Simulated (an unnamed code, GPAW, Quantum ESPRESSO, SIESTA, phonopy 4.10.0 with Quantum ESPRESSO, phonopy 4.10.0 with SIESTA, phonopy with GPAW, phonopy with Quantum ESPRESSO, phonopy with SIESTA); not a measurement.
# BaTlI3 (Pm-3m): zone-centre modes from displaced atoms

Aim: the zone-centre modes of BaTlI3 (Pm-3m) from the forces on displaced atoms, in more than one program.

Calculated with Quantum ESPRESSO 7.5; DFT LDA, scalar-relativistic, plane waves, PseudoDojo norm-conserving pseudopotentials (first level).

This is a report of a sequence of runs, with most program output left out.

The structure was built from a prototype and need not be the compound's stable phase.

### Step 1. The structure

It takes space group Pm-3m (No. 221, cubic). Conventional cell: a = 6.958 Å, b = 6.958 Å, c = 6.958 Å, α = 90.00°, β = 90.00°, γ = 90.00°. Nearest to Ba lie 6 I at 3.48 Å. I has 2 Ba at 3.48 Å nearest. Farther neighbours and most contacts between anions are not listed.

As a file:

```cif
data_structure
_symmetry_space_group_name_H-M 'P 1'
_symmetry_Int_Tables_number 1
_cell_length_a 6.9580
_cell_length_b 6.9580
_cell_length_c 6.9580
_cell_angle_alpha 90.000
_cell_angle_beta 90.000
_cell_angle_gamma 90.000
_cell_volume 336.86
loop_
_atom_site_label
_atom_site_type_symbol
_atom_site_fract_x
_atom_site_fract_y
_atom_site_fract_z
_atom_site_occupancy
Tl1 Tl 0.00000 0.00000 0.00000 1
Ba2 Ba 0.50000 0.50000 0.50000 1
I3 I 0.50000 0.50000 0.00000 1
I4 I 0.50000 0.00000 0.50000 1
I5 I 0.00000 0.50000 0.50000 1
```

### Step 2. A probe with smearing

A cheap run with smearing and empty bands tells whether the crystal has a gap, which sets the smearing width and the k meshes later on.

This step: DFT LDA, scalar-relativistic, plane waves, PAW; PAW set soft_1 (unnamed code).

input.yaml reads:

```yaml
crystal:
  lattice:
    - [6.958, 0.0, 0.0]
    - [0.0, 6.958, 0.0]
    - [0.0, 0.0, 6.958]
  atoms:
    - { symbol: Tl, position: [0.0, 0.0, 0.0] }
    - { symbol: Ba, position: [0.5, 0.5, 0.5] }
    - { symbol: I, position: [0.5, 0.5, 0.0] }
    - { symbol: I, position: [0.5, 0.0, 0.5] }
    - { symbol: I, position: [0.0, 0.5, 0.5] }
kpoints:
  mp_grid: { grid: [4, 4, 4] }
hamiltonian:
  xc: lda
  pseudopotentials: { kind: paw, paw: { folder: soft_1 }, xc_functional: pbe }
scf:
  occupations: { method: gaussian, width: 0.1 }
output:
  forces: true
  stress: true
  eigenvalues: true
```

Launch:

```console
> dft run input.yaml --threads 2 --pin off --max-ram 5120MiB --backend cpu --events-out ev --progress --plain --runs-dir out
```

The job ended after 13 s (2 threads of Arm Neoverse N1, shared host; peak memory 0.56 GiB).

Worked out from the results:

```
pressure          : -2.083 GPa
gap on the k-mesh : 2.136 eV
volume per atom   : 67.37 Å³
```

A gap of 2.1 eV opens on this mesh, so the crystal is taken as an insulator; the start stands at -2.1 GPa.

### Step 3. Relaxing the cell, Quantum ESPRESSO LDA

A level has its own equilibrium cell, which is sought here; levels that aren't relaxed below take the first one's cell. Plane waves with PseudoDojo NC potentials: the basis doesn't move with the atoms and converges with the cutoff.

This step: DFT LDA, scalar-relativistic, plane waves, PseudoDojo norm-conserving pseudopotentials (Quantum ESPRESSO 7.5).

relax.py reads:

```python
import os
import numpy as np
from ase.io import read, write
from ase.calculators.espresso import Espresso, EspressoProfile
from ase.constraints import FixSymmetry
from ase.optimize import BFGS
from ase.filters import FrechetCellFilter

def calculator(label):
    return Espresso(profile=EspressoProfile(command='mpirun -n 2 pw.x -nk 2', pseudo_dir=os.path.abspath('pseudo')), directory=label,
                    pseudopotentials={'Tl': 'Tl.upf', 'Ba': 'Ba.upf', 'I': 'I.upf'}, kpts=(4, 4, 4),
                    input_data=dict(ecutwfc=73.0, ecutrho=292.0, occupations='smearing', smearing='gaussian', degauss=0.002, conv_thr=1e-10,
                                    mixing_beta=0.7, electron_maxstep=200, tprnfor=True, tstress=True))

atoms = read('POSCAR')
atoms.set_constraint(FixSymmetry(atoms, symprec=1e-3))
atoms.calc = calculator('relax')
opt = BFGS(FrechetCellFilter(atoms), trajectory='relax.traj')
if not opt.run(fmax=0.002, steps=80):
    raise RuntimeError('relaxation not converged')
print('cell', atoms.cell.cellpar().round(4), 'volume per atom', round(atoms.get_volume() / len(atoms), 4))
```

POSCAR reads:

```
Tl Ba I 
 1.0000000000000000
     6.9580000000000002    0.0000000000000000    0.0000000000000000
     0.0000000000000000    6.9580000000000002    0.0000000000000000
     0.0000000000000000    0.0000000000000000    6.9580000000000002
 Tl  Ba  I  
   1   1   3
Direct
  0.0000000000000000  0.0000000000000000  0.0000000000000000
  0.5000000000000000  0.5000000000000000  0.5000000000000000
  0.5000000000000000  0.5000000000000000  0.0000000000000000
  0.5000000000000000  0.0000000000000000  0.5000000000000000
  0.0000000000000000  0.5000000000000000  0.5000000000000000
```

Launch:

```console
> python relax.py
```

Relaxation path:

```
step  energy less that of the first step (eV)  volume (Å³)
   1                                   0.0000       336.86
   2                                  -0.0310       334.40
   3                                  -0.4178       296.59
   4                                  -0.5094       263.05
   5                                  -0.5202       271.65
   6                                  -0.5204       270.65
```

```
conventional cell, symmetrised  before  after   change
                         a (Å)   6.958  6.468   -7.0 %
                         b (Å)   6.958  6.468   -7.0 %
                         c (Å)   6.958  6.468   -7.0 %
              volume (Å³/atom)   67.37  54.13  -19.7 %
```

Final coordinates:

```cif
data_structure
_symmetry_space_group_name_H-M 'P 1'
_symmetry_Int_Tables_number 1
_cell_length_a 6.4684
_cell_length_b 6.4684
_cell_length_c 6.4684
_cell_angle_alpha 90.000
_cell_angle_beta 90.000
_cell_angle_gamma 90.000
_cell_volume 270.65
loop_
_atom_site_label
_atom_site_type_symbol
_atom_site_fract_x
_atom_site_fract_y
_atom_site_fract_z
_atom_site_occupancy
Tl1 Tl 0.00000 0.00000 0.00000 1
Ba2 Ba 0.50000 0.50000 0.50000 1
I3 I 0.50000 0.50000 0.00000 1
I4 I 0.50000 0.00000 0.50000 1
I5 I 0.00000 0.50000 0.50000 1
```

Worked out from the results:

- volume per atom: 54.13 Å³

The cutoff is raised for this step, since the stress converges more slowly than the forces and a low one would shrink the cell.

### Step 4. Displaced cells, Quantum ESPRESSO LDA (own cell)

At the zone centre all cells move alike, so single atoms of the unit cell are moved, by 0.02 Å along the few directions that symmetry leaves unlike.

forces.py reads:

```python
import os
import numpy as np
from ase.io import read, write
from ase.calculators.espresso import Espresso, EspressoProfile
from glob import glob

def calculator(label):
    return Espresso(profile=EspressoProfile(command='mpirun -n 2 pw.x -nk 2', pseudo_dir=os.path.abspath('pseudo')), directory=label,
                    pseudopotentials={'Tl': 'Tl.upf', 'Ba': 'Ba.upf', 'I': 'I.upf'}, kpts=(4, 4, 4),
                    input_data=dict(ecutwfc=62.0, ecutrho=248.0, occupations='smearing', smearing='gaussian', degauss=0.002, conv_thr=1e-10,
                                    mixing_beta=0.7, electron_maxstep=200, tprnfor=True, tstress=False))

forces = []
for name in sorted(glob('POSCAR-*')):
    atoms = read(name, format='vasp')
    atoms.calc = calculator(name.replace('POSCAR', 'disp'))
    forces.append(atoms.get_forces())
    print(name, 'energy', round(atoms.get_potential_energy(), 6), 'eV  largest force', round(float(abs(forces[-1]).max()), 5), 'eV/A', flush=True)
np.save('forces.npy', np.array(forces))
```

POSCAR reads:

```
Tl Ba I 
 1.0000000000000000
     6.4684498999999969    0.0000000000000000    0.0000000000000000
     0.0000000000000000    6.4684498999999969    0.0000000000000000
     0.0000000000000000    0.0000000000000000    6.4684498999999969
 Tl  Ba  I  
   1   1   3
Direct
  0.0000000000000000  0.0000000000000000  0.0000000000000000
  0.5000000000000000  0.5000000000000000  0.5000000000000000
  0.5000000000000000  0.5000000000000000  0.0000000000000000
  0.5000000000000000  0.0000000000000000  0.5000000000000000
  0.0000000000000000  0.5000000000000000  0.5000000000000000
```

displace.py reads:

```python
import phonopy
from phonopy.interface.calculator import read_crystal_structure, write_supercells_with_displacements

cell, info = read_crystal_structure('POSCAR', interface_mode='vasp')
ph = phonopy.Phonopy(cell, supercell_matrix=[1, 1, 1], primitive_matrix='P')
ph.generate_displacements(distance=0.02)
write_supercells_with_displacements('vasp', ph.supercell, ph.supercells_with_displacements)
ph.save('phonopy_disp.yaml')
print(len(ph.supercells_with_displacements), 'displaced supercells of', len(ph.supercell), 'atoms')
```

Launch:

```console
> python displace.py
> python forces.py
```

The largest force components lie between 0.015 and 0.11 eV/Å.

### Step 5. Force constants by phonopy, Quantum ESPRESSO LDA (own cell)

Forces over shifts give the constants, symmetry fills in the rest, and the drift of the forces is removed so that the acoustic modes vanish at Γ.

phonons.py reads:

```python
import numpy as np
import phonopy

ph = phonopy.load('phonopy_disp.yaml', produce_fc=False, is_nac=False)
f = np.load('forces.npy')
ph.forces = f - f.mean(axis=1, keepdims=True)
ph.produce_force_constants()
ph.symmetrize_force_constants()
ph.run_qpoints([[0, 0, 0]])
print('THz', np.round(ph.qpoints.frequencies[0], 3))
ph.set_irreps([0, 0, 0], degeneracy_tolerance=0.05)
ph.show_irreps()
```

Launch:

```console
> python phonons.py
```

Worked out from the results:

```
highest optical zone-centre mode (no LO-TO term) : 148.4 cm⁻¹
lowest optical zone-centre mode                  : -44.8 cm⁻¹
```

No LO-TO term; unit eigenvectors of the mass-weighted matrix. The modes at Γ (shares of kinetic energy by element, %) (negative means imaginary):

```
mode  frequency (cm⁻¹)  symmetry  Tl %  Ba %  I %
   1             -44.8       T1u    51     0   48
   2             -44.8       T1u    51     0   48
   3             -44.8       T1u    51     0   48
   4             -34.6       T2u     0     0  100
   5             -34.6       T2u     0     0  100
   6             -34.6       T2u     0     0  100
   7               0.0       T1u    28    19   53
   8               0.0       T1u    28    19   53
   9               0.0       T1u    28    19   53
  10              11.3       T1u    20    38   42
  11              11.3       T1u    20    38   42
  12              11.3       T1u    20    38   42
  13             148.4       T1u     0    43   57
  14             148.4       T1u     0    43   57
  15             148.4       T1u     0    43   57
```

Displacements in mode 1 (-44.8 cm⁻¹), the largest set to 1:
```
Tl1  1.00  0.15 -1.00
Ba2  0.10  0.02 -0.10
I3  -0.87 -0.13 -0.02
I4  -0.87  0.00  0.87
I5   0.02 -0.13  0.87
```

Displacements in mode 4 (-34.6 cm⁻¹), the largest set to 1:
```
Tl1  0.00  0.00  0.00
Ba2  0.00  0.00  0.00
I3   0.03 -0.15  0.00
I4  -0.03  0.00 -1.00
I5   0.00  0.15  1.00
```

The lowest optical mode at Γ is imaginary, 45i cm⁻¹.

### Step 6. Forces on displaced atoms, SIESTA LDA DZP

Strictly confined atomic orbitals (DZP) keep the basis small; forces then carry an error of the basis and a ripple from the real-space grid.

This step: DFT LDA, numerical atomic orbitals (DZP), PseudoDojo norm-conserving pseudopotentials converted to PSML (SIESTA 5.4.2).

forces.py reads:

```python
import os
import numpy as np
from ase.io import read, write
from ase.units import Rydberg
from ase.calculators.siesta import Siesta
from ase.calculators.siesta.parameters import Species
from glob import glob

def calculator(label):
    return Siesta(label='siesta', directory=label, command='mpirun -n 2 siesta < PREFIX.fdf > PREFIX.out', xc='PW92', basis_set='DZP',
                  energy_shift=0.02 * Rydberg, mesh_cutoff=800 * Rydberg, spin='non-polarized', pseudo_path=os.path.abspath('pseudo'), symlink_pseudos=True,
                  species=[Species(symbol=e, basis_set='DZP', pseudopotential=e + '.psml') for e in ['Tl', 'Ba', 'I']],
                  fdf_arguments={'kgrid.MonkhorstPack': ['4 0 0 0.0', '0 4 0 0.0', '0 0 4 0.0'], 'SCF.DM.Tolerance': 1e-6, 'MaxSCFIterations': 200, 'SCF.MustConverge': True,
                                 'ElectronicTemperature': '0.01 eV', 'SCF.Mixer.Weight': 0.2, 'SCF.Mixer.History': 8, 'Diag.ParallelOverK': True,
                                 'Grid.CellSampling': ['0.5 0.5 0.0', '0.5 0.0 0.5', '0.0 0.5 0.5']})

forces = []
for name in sorted(glob('POSCAR-*')):
    atoms = read(name, format='vasp')
    atoms.calc = calculator(name.replace('POSCAR', 'disp'))
    forces.append(atoms.get_forces())
    print(name, 'energy', round(atoms.get_potential_energy(), 6), 'eV  largest force', round(float(abs(forces[-1]).max()), 5), 'eV/A', flush=True)
np.save('forces.npy', np.array(forces))
```

POSCAR is that of step 4.

displace.py is that of step 4.

Launch:

```console
> python displace.py
> python forces.py
```

Numbers from this step:

```yaml
net_force_left_over_by_displaced_cell: 1.60e-4, 5.00e-5, 2.00e-5 eV/Å
```

The largest force components lie between 0.027 and 0.15 eV/Å.

### Step 7. From forces to phonons, SIESTA LDA DZP

phonons.py is that of step 5.

Launch:

```console
> python phonons.py
```

Worked out from the results:

```yaml
highest_optical_zone_centre_mode_no_lo_to_term: 173.9 cm⁻¹
lowest_optical_zone_centre_mode: -63.89 cm⁻¹
```

No LO-TO term; unit eigenvectors of the mass-weighted matrix. Modes at Γ, with each element's share of the kinetic energy (negative means imaginary):

```
mode  frequency (cm⁻¹)  symmetry  Tl %  Ba %  I %
   1             -63.9       T1u    41     2   57
   2             -63.9       T1u    41     2   57
   3             -63.9       T1u    41     2   57
   4             -50.2       T2u     0     0  100
   5             -50.2       T2u     0     0  100
   6             -50.2       T2u     0     0  100
   7             -19.6       T1u    30    34   36
   8             -19.6       T1u    30    34   36
   9             -19.6       T1u    30    34   36
  10               0.0       T1u    28    19   53
  11               0.0       T1u    28    19   53
  12               0.0       T1u    28    19   53
  13             173.9       T1u     0    45   55
  14             173.9       T1u     0    45   55
  15             173.9       T1u     0    45   55
```

Displacements in mode 1 (-63.9 cm⁻¹), the largest set to 1:
```
Tl1  0.96  0.01 -0.03
Ba2  0.24  0.00 -0.01
I3  -1.00 -0.01 -0.01
I4  -1.00  0.00  0.03
I5   0.19 -0.01  0.03
```

Displacements in mode 15 (173.9 cm⁻¹), the largest set to 1:
```
Tl1  0.00  0.00 -0.01
Ba2  0.00 -0.11 -0.87
I3   0.00  0.00  1.00
I4   0.00  0.13 -0.02
I5   0.00  0.00 -0.02
```

The highest optical mode goes from 148 cm⁻¹ in the first level to 174 cm⁻¹ in the same cell.

### Step 8. Side by side: Quantum ESPRESSO LDA PseudoDojo 62 (own cell) and SIESTA LDA DZP

Both runs label their modes, so like is set beside like.

Numbers from this step:

| Quantity | Value |
| --- | --- |
| root-mean-square difference | 23.49 cm⁻¹ |
| largest difference | 30.87 cm⁻¹ |

Optical modes, paired by symmetry label. Frequencies side by side, by row:

```
q (reciprocal lattice)  mode  Quantum ESPRESSO LDA PseudoDojo 62 (own cell) (cm⁻¹)  SIESTA LDA DZP (cm⁻¹)
                 0 0 0     1                                                 -44.8                 -63.89
                 0 0 0     2                                                 -44.8                 -63.89
                 0 0 0     3                                                 -44.8                 -63.89
                 0 0 0     4                                                -34.62                 -50.17
                 0 0 0     5                                                -34.62                 -50.17
                 0 0 0     6                                                -34.62                 -50.17
                 0 0 0    10                                                 11.32                 -19.55
                 0 0 0    11                                                 11.32                 -19.55
                 0 0 0    12                                                 11.32                 -19.55
                 0 0 0    13                                                 148.4                  173.9
                 0 0 0    14                                                 148.4                  173.9
                 0 0 0    15                                                 148.4                  173.9
```

The largest difference on the solved modes is 30.9 cm⁻¹, 21 % of the first level's highest frequency, on a mode that goes from 11 to 20i cm⁻¹.

(Continued in part 2 of 2.)

[Host names and launcher messages were left out of these logs when they were recorded.]

[Logs are printed without paths, hosts, clocks, repeated set-up lines and the standing remarks that a program may print on its own settings, such as how far it seeks lower states.]

[Hosts, paths, dates, database ids (printed as entryN), source tags and the programs' standing remarks are cut or masked in the printed files.]
